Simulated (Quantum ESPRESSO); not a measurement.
# 2H-VSe2, 1 layer: parallel layout and speed, part 3 of 4

Aim: which layout of ranks, pools and threads brings 2H-VSe2, 1 layer to self-consistency fastest, and whether the result stays the same.

Quantum ESPRESSO 7.5; plane-wave DFT, PBE, GBRV ultrasoft pseudopotentials.

So far. Step 4 (Self-consistent run: 4 ranks, 1 pool, 1 thread a rank): Counted from each run's own zero (the Fermi level), the vacuum level differs from the first run's by +1 meV. Step 5 (SCF with pw.x: 2 ranks, 2 pools, 2 threads a rank): Counted from each run's own zero (the Fermi level), the vacuum level differs from the first run's by +1 meV.

### Step 6. SCF with pw.x: 2 ranks, 1 pool, 2 threads a rank

c4.in

```
&control
  prefix = 'c4'
  outdir = './out'
  pseudo_dir = './pseudo'
  calculation = 'scf'
  tprnfor = .true.
/
&system
  ibrav = 0
  nat = 3
  ntyp = 2
  ecutwfc = 40
  ecutrho = 200
  occupations = 'smearing'
  smearing = 'fd'
  degauss = 0.004
  assume_isolated = 'esm'
  esm_bc = 'bc1'
  nspin = 2
  starting_magnetization(2) = 0.17
/
&electrons
  conv_thr = 1e-07
  mixing_beta = 0.4
  electron_maxstep = 120
  mixing_mode = 'local-TF'
/
ATOMIC_SPECIES
  Se  78.9710  se_pbe_v1.uspp.F.UPF
  V   50.9415  v_pbe_v1.4.uspp.F.UPF
CELL_PARAMETERS angstrom
  3.33000000000000 0.00000000000000 0.00000000000000
  -1.66500000000000 2.88386459460218 0.00000000000000
  0.00000000000000 0.00000000000000 20.49176688798093
ATOMIC_POSITIONS crystal
  Se  0.333333333333 0.666666666667 -0.085199263369
  V   0.000000000000 0.000000000000 0.000000000000
  Se  0.333333333333 0.666666666667 0.085199263369
K_POINTS automatic
  12 12 1 0 0 0
```

Started as:

```sh
OMP_NUM_THREADS=2 mpirun -n 2 pw.x -nk 1 -in c4.in > c4.out
```

What it wrote:

```text
[banner, memory and clock lines left out]
Program PWSCF v.7.5 starts
[...]
Message from routine setup:
[...]
number of electrons       =        25.00
     number of Kohn-Sham states=           17
     kinetic-energy cutoff     =      40.0000  Ry
     charge density cutoff     =     200.0000  Ry
[...]
number of k points=    19  Fermi-Dirac smearing, width (Ry)=  0.0040
[...]
Dense  grid:    63385 G-vectors     FFT dimensions: (  30,  30, 180)
[...]
negative rho (up, down):  1.156E-03 8.381E-04
     Starting wfcs are   18 randomized atomic wfcs
[...]
negative rho (up, down):  8.184E-04 1.093E-03
[...]
estimated scf accuracy    <       0.11178978 Ry
     total magnetization       =     1.00 Bohr mag/cell
     absolute magnetization    =     1.84 Bohr mag/cell
[...]
negative rho (up, down):  3.153E-04 1.789E-03
[...]
estimated scf accuracy    <       0.06872749 Ry
     total magnetization       =     1.00 Bohr mag/cell
     absolute magnetization    =     1.76 Bohr mag/cell
[...]
negative rho (up, down):  2.987E-04 1.831E-03
[...]
estimated scf accuracy    <       0.01727024 Ry
     total magnetization       =     0.99 Bohr mag/cell
     absolute magnetization    =     1.57 Bohr mag/cell
[...]
negative rho (up, down):  5.029E-04 1.564E-03
[...]
estimated scf accuracy    <       0.00564005 Ry
     total magnetization       =     0.99 Bohr mag/cell
     absolute magnetization    =     1.53 Bohr mag/cell
[...]
negative rho (up, down):  6.060E-04 1.467E-03
[...]
estimated scf accuracy    <       0.00319509 Ry
     total magnetization       =     0.99 Bohr mag/cell
     absolute magnetization    =     1.56 Bohr mag/cell
[...]
negative rho (up, down):  6.156E-04 1.457E-03
[...]
estimated scf accuracy    <       0.00169017 Ry
     total magnetization       =     0.99 Bohr mag/cell
     absolute magnetization    =     1.50 Bohr mag/cell
[...]
negative rho (up, down):  5.150E-04 1.562E-03
[...]
estimated scf accuracy    <       0.00112475 Ry
     total magnetization       =     0.99 Bohr mag/cell
     absolute magnetization    =     1.47 Bohr mag/cell
[...]
negative rho (up, down):  1.415E-03 2.498E-03
[...]
estimated scf accuracy    <       0.00062299 Ry
     total magnetization       =     0.99 Bohr mag/cell
     absolute magnetization    =     1.50 Bohr mag/cell
[...]
negative rho (up, down):  5.727E-04 1.582E-03
[...]
estimated scf accuracy    <       0.00037226 Ry
     total magnetization       =     0.99 Bohr mag/cell
     absolute magnetization    =     1.47 Bohr mag/cell
[...]
negative rho (up, down):  1.785E-03 2.771E-03
[...]
estimated scf accuracy    <       0.00015062 Ry
     total magnetization       =     0.99 Bohr mag/cell
     absolute magnetization    =     1.49 Bohr mag/cell
[...]
negative rho (up, down):  1.345E-03 2.337E-03
[...]
estimated scf accuracy    <       0.00016418 Ry
     total magnetization       =     0.99 Bohr mag/cell
     absolute magnetization    =     1.49 Bohr mag/cell
[...]
negative rho (up, down):  8.191E-04 1.810E-03
[...]
estimated scf accuracy    <       0.00006859 Ry
     total magnetization       =     0.99 Bohr mag/cell
     absolute magnetization    =     1.49 Bohr mag/cell
[...]
negative rho (up, down):  8.022E-04 1.804E-03
[...]
estimated scf accuracy    <       0.00000316 Ry
     total magnetization       =     0.99 Bohr mag/cell
     absolute magnetization    =     1.49 Bohr mag/cell
[...]
negative rho (up, down):  7.586E-04 1.769E-03
[...]
estimated scf accuracy    <       0.00000505 Ry
     total magnetization       =     0.99 Bohr mag/cell
     absolute magnetization    =     1.49 Bohr mag/cell
[...]
negative rho (up, down):  7.297E-04 1.752E-03
[...]
estimated scf accuracy    <       0.00000153 Ry
     total magnetization       =     0.99 Bohr mag/cell
     absolute magnetization    =     1.49 Bohr mag/cell
[...]
negative rho (up, down):  7.372E-04 1.756E-03
[...]
estimated scf accuracy    <       0.00000063 Ry
     total magnetization       =     0.99 Bohr mag/cell
     absolute magnetization    =     1.49 Bohr mag/cell
[...]
negative rho (up, down):  7.329E-04 1.751E-03
[...]
estimated scf accuracy    <       0.00000040 Ry
     total magnetization       =     0.99 Bohr mag/cell
     absolute magnetization    =     1.49 Bohr mag/cell
[...]
negative rho (up, down):  7.336E-04 1.751E-03
[...]
estimated scf accuracy    <       0.00000018 Ry
     total magnetization       =     0.99 Bohr mag/cell
     absolute magnetization    =     1.49 Bohr mag/cell
[...]
negative rho (up, down):  7.370E-04 1.755E-03
[...]
the Fermi energy is    -5.2902 ev
!    total energy              =    -232.41759922 Ry
     estimated scf accuracy    <          7.6E-09 Ry
     smearing contrib. (-TS)   =      -0.00020721 Ry
     internal energy E=F+TS    =    -232.41739201 Ry
[...]
one-electron contribution =     579.81881497 Ry
     hartree contribution      =    -293.23939242 Ry
     xc contribution           =     -78.90732277 Ry
     ewald contribution        =    -440.08949179 Ry
     total magnetization       =     0.99 Bohr mag/cell
     absolute magnetization    =     1.49 Bohr mag/cell
     convergence has been achieved in  19 iterations
     negative rho (up, down):  7.370E-04 1.755E-03
[...]
Total force =     0.090958     Total SCF correction =     0.000189
[...]
```

Wall time 49 s (2 MPI ranks of Arm Neoverse V2, shared host); peak memory 0.41 GiB.

This step gave:

* Fermi energy: -5.290 eV
* site moments: -0.091, 1.023, -0.091 μB
* vacuum line at the lower end of the cell, over the Fermi level: 5.290 eV
* vacuum line at the upper end of the cell, over the Fermi level: 5.290 eV

The program's own clock; routines nest. Time by routine:

| routine | wall time (s) | calls |
| --- | --- | --- |
| PWSCF | 47.97 | 1 |
| electrons | 46.46 | 1 |
| c_bands | 31.4 | 20 |
| cegterg | 29.22 | 760 |
| h_psi | 22.86 | 3965 |
| vloc_psi | 19.82 | 3965 |
| fftw | 19.09 | 91556 |
| sum_band | 9.65 | 20 |
| newd | 3.5 | 20 |
| calbec | 2.01 | 4877 |
| h_psi:calbec | 1.51 | 3965 |
| add_vuspsi | 1.39 | 3965 |
| mix_rho | 1.3 | 20 |
| s_psi | 1.3 | 3965 |

Counted from each run's own zero (the Fermi level), the vacuum level differs from the first run's by +2 meV.

### Step 7. Ground state: 1 rank, 1 pool, 4 threads a rank

c5.in, as its differences from the input of step 6:

```diff
@@ -1,3 +1,3 @@
 &control
-  prefix = 'c4'
+  prefix = 'c5'
   outdir = './out'
```

Started as:

```sh
OMP_NUM_THREADS=4 pw.x -nk 1 -in c5.in > c5.out
```

What it wrote:

```text
[banner, memory and clock lines left out]
Program PWSCF v.7.5 starts
[...]
Message from routine setup:
[...]
number of electrons       =        25.00
     number of Kohn-Sham states=           17
     kinetic-energy cutoff     =      40.0000  Ry
     charge density cutoff     =     200.0000  Ry
[...]
number of k points=    19  Fermi-Dirac smearing, width (Ry)=  0.0040
[...]
Dense  grid:    63385 G-vectors     FFT dimensions: (  30,  30, 180)
[...]
negative rho (up, down):  1.156E-03 8.381E-04
     Starting wfcs are   18 randomized atomic wfcs
[...]
negative rho (up, down):  8.191E-04 1.093E-03
[...]
estimated scf accuracy    <       0.11235404 Ry
     total magnetization       =     1.00 Bohr mag/cell
     absolute magnetization    =     1.84 Bohr mag/cell
[...]
negative rho (up, down):  3.137E-04 1.794E-03
[...]
estimated scf accuracy    <       0.06927687 Ry
     total magnetization       =     1.00 Bohr mag/cell
     absolute magnetization    =     1.76 Bohr mag/cell
[...]
negative rho (up, down):  3.009E-04 1.831E-03
[...]
estimated scf accuracy    <       0.01711673 Ry
     total magnetization       =     0.99 Bohr mag/cell
     absolute magnetization    =     1.57 Bohr mag/cell
[...]
negative rho (up, down):  5.038E-04 1.564E-03
[...]
estimated scf accuracy    <       0.00570964 Ry
     total magnetization       =     0.99 Bohr mag/cell
     absolute magnetization    =     1.54 Bohr mag/cell
[...]
negative rho (up, down):  6.093E-04 1.463E-03
[...]
estimated scf accuracy    <       0.00323708 Ry
     total magnetization       =     0.99 Bohr mag/cell
     absolute magnetization    =     1.57 Bohr mag/cell
[...]
negative rho (up, down):  6.118E-04 1.461E-03
[...]
estimated scf accuracy    <       0.00156706 Ry
     total magnetization       =     0.99 Bohr mag/cell
     absolute magnetization    =     1.49 Bohr mag/cell
[...]
negative rho (up, down):  5.084E-04 1.570E-03
[...]
estimated scf accuracy    <       0.00114707 Ry
     total magnetization       =     0.99 Bohr mag/cell
     absolute magnetization    =     1.48 Bohr mag/cell
[...]
negative rho (up, down):  1.208E-03 2.289E-03
[...]
estimated scf accuracy    <       0.00064182 Ry
     total magnetization       =     0.99 Bohr mag/cell
     absolute magnetization    =     1.50 Bohr mag/cell
[...]
negative rho (up, down):  5.433E-04 1.547E-03
[...]
estimated scf accuracy    <       0.00034225 Ry
     total magnetization       =     0.99 Bohr mag/cell
     absolute magnetization    =     1.47 Bohr mag/cell
[...]
negative rho (up, down):  1.684E-03 2.673E-03
[...]
estimated scf accuracy    <       0.00015646 Ry
     total magnetization       =     0.99 Bohr mag/cell
     absolute magnetization    =     1.49 Bohr mag/cell
[...]
negative rho (up, down):  1.458E-03 2.459E-03
[...]
estimated scf accuracy    <       0.00012491 Ry
     total magnetization       =     0.99 Bohr mag/cell
     absolute magnetization    =     1.49 Bohr mag/cell
[...]
negative rho (up, down):  7.824E-04 1.785E-03
[...]
estimated scf accuracy    <       0.00005452 Ry
     total magnetization       =     0.99 Bohr mag/cell
     absolute magnetization    =     1.49 Bohr mag/cell
[...]
negative rho (up, down):  8.117E-04 1.813E-03
[...]
estimated scf accuracy    <       0.00000671 Ry
     total magnetization       =     0.99 Bohr mag/cell
     absolute magnetization    =     1.49 Bohr mag/cell
[...]
negative rho (up, down):  7.656E-04 1.773E-03
[...]
estimated scf accuracy    <       0.00000298 Ry
     total magnetization       =     0.99 Bohr mag/cell
     absolute magnetization    =     1.49 Bohr mag/cell
[...]
negative rho (up, down):  7.353E-04 1.752E-03
[...]
estimated scf accuracy    <       0.00000109 Ry
     total magnetization       =     0.99 Bohr mag/cell
     absolute magnetization    =     1.49 Bohr mag/cell
[...]
negative rho (up, down):  7.372E-04 1.755E-03
[...]
the Fermi energy is    -5.2893 ev
!    total energy              =    -232.41759905 Ry
     estimated scf accuracy    <       0.00000006 Ry
     smearing contrib. (-TS)   =      -0.00020691 Ry
     internal energy E=F+TS    =    -232.41739214 Ry
[...]
one-electron contribution =     579.82259090 Ry
     hartree contribution      =    -293.24328143 Ry
     xc contribution           =     -78.90720982 Ry
     ewald contribution        =    -440.08949179 Ry
     total magnetization       =     0.99 Bohr mag/cell
     absolute magnetization    =     1.49 Bohr mag/cell
     convergence has been achieved in  16 iterations
     negative rho (up, down):  7.372E-04 1.755E-03
[...]
Total force =     0.090581     Total SCF correction =     0.000148
[...]
```

The job ended after 8.7 min (1 MPI rank; peak memory 0.35 GiB).

Read from the output:

| Quantity | Value |
| --- | --- |
| Fermi energy | -5.289 eV |
| site moments | -0.0911, 1.023, -0.0911 μB |
| vacuum line at the lower end of the cell, over the Fermi level | 5.289 eV |
| vacuum line at the upper end of the cell, over the Fermi level | 5.289 eV |

The program's own clock; routines nest. Time by routine:

| routine | wall time (s) | calls |
| --- | --- | --- |
| PWSCF | 519.1 | 1 |
| electrons | 508.4 | 1 |
| fftw | 479.3 | 77292 |
| c_bands | 422.2 | 17 |
| h_psi | 420.5 | 3505 |
| cegterg | 418.6 | 646 |
| vloc_psi | 417.4 | 3505 |
| sum_band | 78.64 | 17 |
| init_run | 9.73 | 1 |
| wfcinit | 8.96 | 1 |
| newd | 5.64 | 17 |
| calbec | 1.99 | 4303 |
| init_us_2 | 1.85 | 1368 |
| h_psi:calbec | 1.49 | 3505 |

Counted from each run's own zero (the Fermi level), the vacuum level differs from the first run's by +1 meV.

### Step 8. SCF with pw.x: 2 ranks, 2 pools, 1 thread a rank

c6.in, as its differences from the input of step 7:

```diff
@@ -1,3 +1,3 @@
 &control
-  prefix = 'c5'
+  prefix = 'c6'
   outdir = './out'
```

Started as:

```sh
OMP_NUM_THREADS=1 mpirun -n 2 pw.x -nk 2 -in c6.in > c6.out
```

What it wrote:

```text
[banner, memory and clock lines left out]
Program PWSCF v.7.5 starts
[...]
Message from routine setup:
[...]
number of electrons       =        25.00
     number of Kohn-Sham states=           17
     kinetic-energy cutoff     =      40.0000  Ry
     charge density cutoff     =     200.0000  Ry
[...]
number of k points=    19  Fermi-Dirac smearing, width (Ry)=  0.0040
[...]
Dense  grid:    63385 G-vectors     FFT dimensions: (  30,  30, 180)
[...]
negative rho (up, down):  1.156E-03 8.381E-04
     Starting wfcs are   18 randomized atomic wfcs
[...]
negative rho (up, down):  8.191E-04 1.093E-03
[...]
estimated scf accuracy    <       0.11238728 Ry
     total magnetization       =     1.00 Bohr mag/cell
     absolute magnetization    =     1.84 Bohr mag/cell
[...]
negative rho (up, down):  3.130E-04 1.795E-03
[...]
estimated scf accuracy    <       0.06932802 Ry
     total magnetization       =     1.00 Bohr mag/cell
     absolute magnetization    =     1.76 Bohr mag/cell
[...]
negative rho (up, down):  3.010E-04 1.831E-03
[...]
estimated scf accuracy    <       0.01710079 Ry
     total magnetization       =     0.99 Bohr mag/cell
     absolute magnetization    =     1.57 Bohr mag/cell
[...]
negative rho (up, down):  5.037E-04 1.564E-03
[...]
estimated scf accuracy    <       0.00569723 Ry
     total magnetization       =     0.99 Bohr mag/cell
     absolute magnetization    =     1.54 Bohr mag/cell
[...]
negative rho (up, down):  6.083E-04 1.464E-03
[...]
estimated scf accuracy    <       0.00324373 Ry
     total magnetization       =     0.99 Bohr mag/cell
     absolute magnetization    =     1.57 Bohr mag/cell
[...]
negative rho (up, down):  6.124E-04 1.461E-03
[...]
estimated scf accuracy    <       0.00156361 Ry
     total magnetization       =     0.99 Bohr mag/cell
     absolute magnetization    =     1.49 Bohr mag/cell
[...]
negative rho (up, down):  5.086E-04 1.570E-03
[...]
estimated scf accuracy    <       0.00115113 Ry
     total magnetization       =     0.99 Bohr mag/cell
     absolute magnetization    =     1.48 Bohr mag/cell
[...]
negative rho (up, down):  1.242E-03 2.325E-03
[...]
estimated scf accuracy    <       0.00067201 Ry
     total magnetization       =     0.99 Bohr mag/cell
     absolute magnetization    =     1.50 Bohr mag/cell
[...]
negative rho (up, down):  5.448E-04 1.551E-03
[...]
estimated scf accuracy    <       0.00034366 Ry
     total magnetization       =     0.99 Bohr mag/cell
     absolute magnetization    =     1.47 Bohr mag/cell
[...]
negative rho (up, down):  1.615E-03 2.613E-03
[...]
estimated scf accuracy    <       0.00015916 Ry
     total magnetization       =     0.99 Bohr mag/cell
     absolute magnetization    =     1.49 Bohr mag/cell
[...]
negative rho (up, down):  1.502E-03 2.508E-03
[...]
estimated scf accuracy    <       0.00015536 Ry
     total magnetization       =     0.99 Bohr mag/cell
     absolute magnetization    =     1.49 Bohr mag/cell
[...]
negative rho (up, down):  8.545E-04 1.850E-03
[...]
estimated scf accuracy    <       0.00006401 Ry
     total magnetization       =     0.99 Bohr mag/cell
     absolute magnetization    =     1.49 Bohr mag/cell
[...]
negative rho (up, down):  8.450E-04 1.842E-03
[...]
estimated scf accuracy    <       0.00000529 Ry
     total magnetization       =     0.99 Bohr mag/cell
     absolute magnetization    =     1.49 Bohr mag/cell
[...]
negative rho (up, down):  7.924E-04 1.796E-03
[...]
estimated scf accuracy    <       0.00000618 Ry
     total magnetization       =     0.99 Bohr mag/cell
     absolute magnetization    =     1.49 Bohr mag/cell
[...]
negative rho (up, down):  7.368E-04 1.754E-03
[...]
estimated scf accuracy    <       0.00000334 Ry
     total magnetization       =     0.99 Bohr mag/cell
     absolute magnetization    =     1.49 Bohr mag/cell
[...]
negative rho (up, down):  7.354E-04 1.752E-03
[...]
estimated scf accuracy    <       0.00000038 Ry
     total magnetization       =     0.99 Bohr mag/cell
     absolute magnetization    =     1.49 Bohr mag/cell
[...]
negative rho (up, down):  7.324E-04 1.750E-03
[...]
estimated scf accuracy    <       0.00000035 Ry
     total magnetization       =     0.99 Bohr mag/cell
     absolute magnetization    =     1.49 Bohr mag/cell
[...]
negative rho (up, down):  7.370E-04 1.755E-03
[...]
the Fermi energy is    -5.2901 ev
!    total energy              =    -232.41759916 Ry
     estimated scf accuracy    <       0.00000004 Ry
     smearing contrib. (-TS)   =      -0.00020706 Ry
     internal energy E=F+TS    =    -232.41739210 Ry
[...]
one-electron contribution =     579.81509402 Ry
     hartree contribution      =    -293.23558551 Ry
     xc contribution           =     -78.90740882 Ry
     ewald contribution        =    -440.08949179 Ry
     total magnetization       =     0.99 Bohr mag/cell
     absolute magnetization    =     1.49 Bohr mag/cell
     convergence has been achieved in  18 iterations
     negative rho (up, down):  7.370E-04 1.755E-03
[...]
Total force =     0.091150     Total SCF correction =     0.000538
[...]
```

The job ended after 59 s (2 MPI ranks; peak memory 0.45 GiB; 2 min of CPU time).

Read from the output:

- Fermi energy: -5.290 eV
- vacuum line at the lower end of the cell, over the Fermi level: 5.290 eV
- vacuum line at the upper end of the cell, over the Fermi level: 5.290 eV

The program's own clock; routines nest. Time by routine:

| routine | wall time (s) | calls |
| --- | --- | --- |
| PWSCF | 58.65 | 1 |
| electrons | 56.64 | 1 |
| c_bands | 37.58 | 19 |
| cegterg | 33.6 | 361 |
| h_psi | 24.46 | 1922 |
| fftw | 20.15 | 43621 |
| vloc_psi | 19.58 | 1922 |
| sum_band | 10.36 | 19 |
| newd | 3.84 | 19 |
| calbec | 3.21 | 2359 |
| mix_rho | 3.1 | 19 |
| add_vuspsi | 2.42 | 1922 |
| s_psi | 2.38 | 1922 |
| h_psi:calbec | 2.35 | 1922 |

Counted from each run's own zero (the Fermi level), the vacuum level differs from the first run's by +2 meV.

(Part 3 of 4 ends here.)

[Logs are printed without paths, hosts, clocks, repeated set-up lines and the standing remarks that a program may print on its own settings, such as how far it seeks lower states.]

[Hosts, paths, dates, database ids (printed as entryN), source tags and the programs' standing remarks are cut or masked in the printed files.]

[Maps of the electrostatic potential energy from the unnamed code leave out the sawtooth potential of an applied field or a dipole correction, so their vacuum need not be flat; planar profiles and work functions include it.]
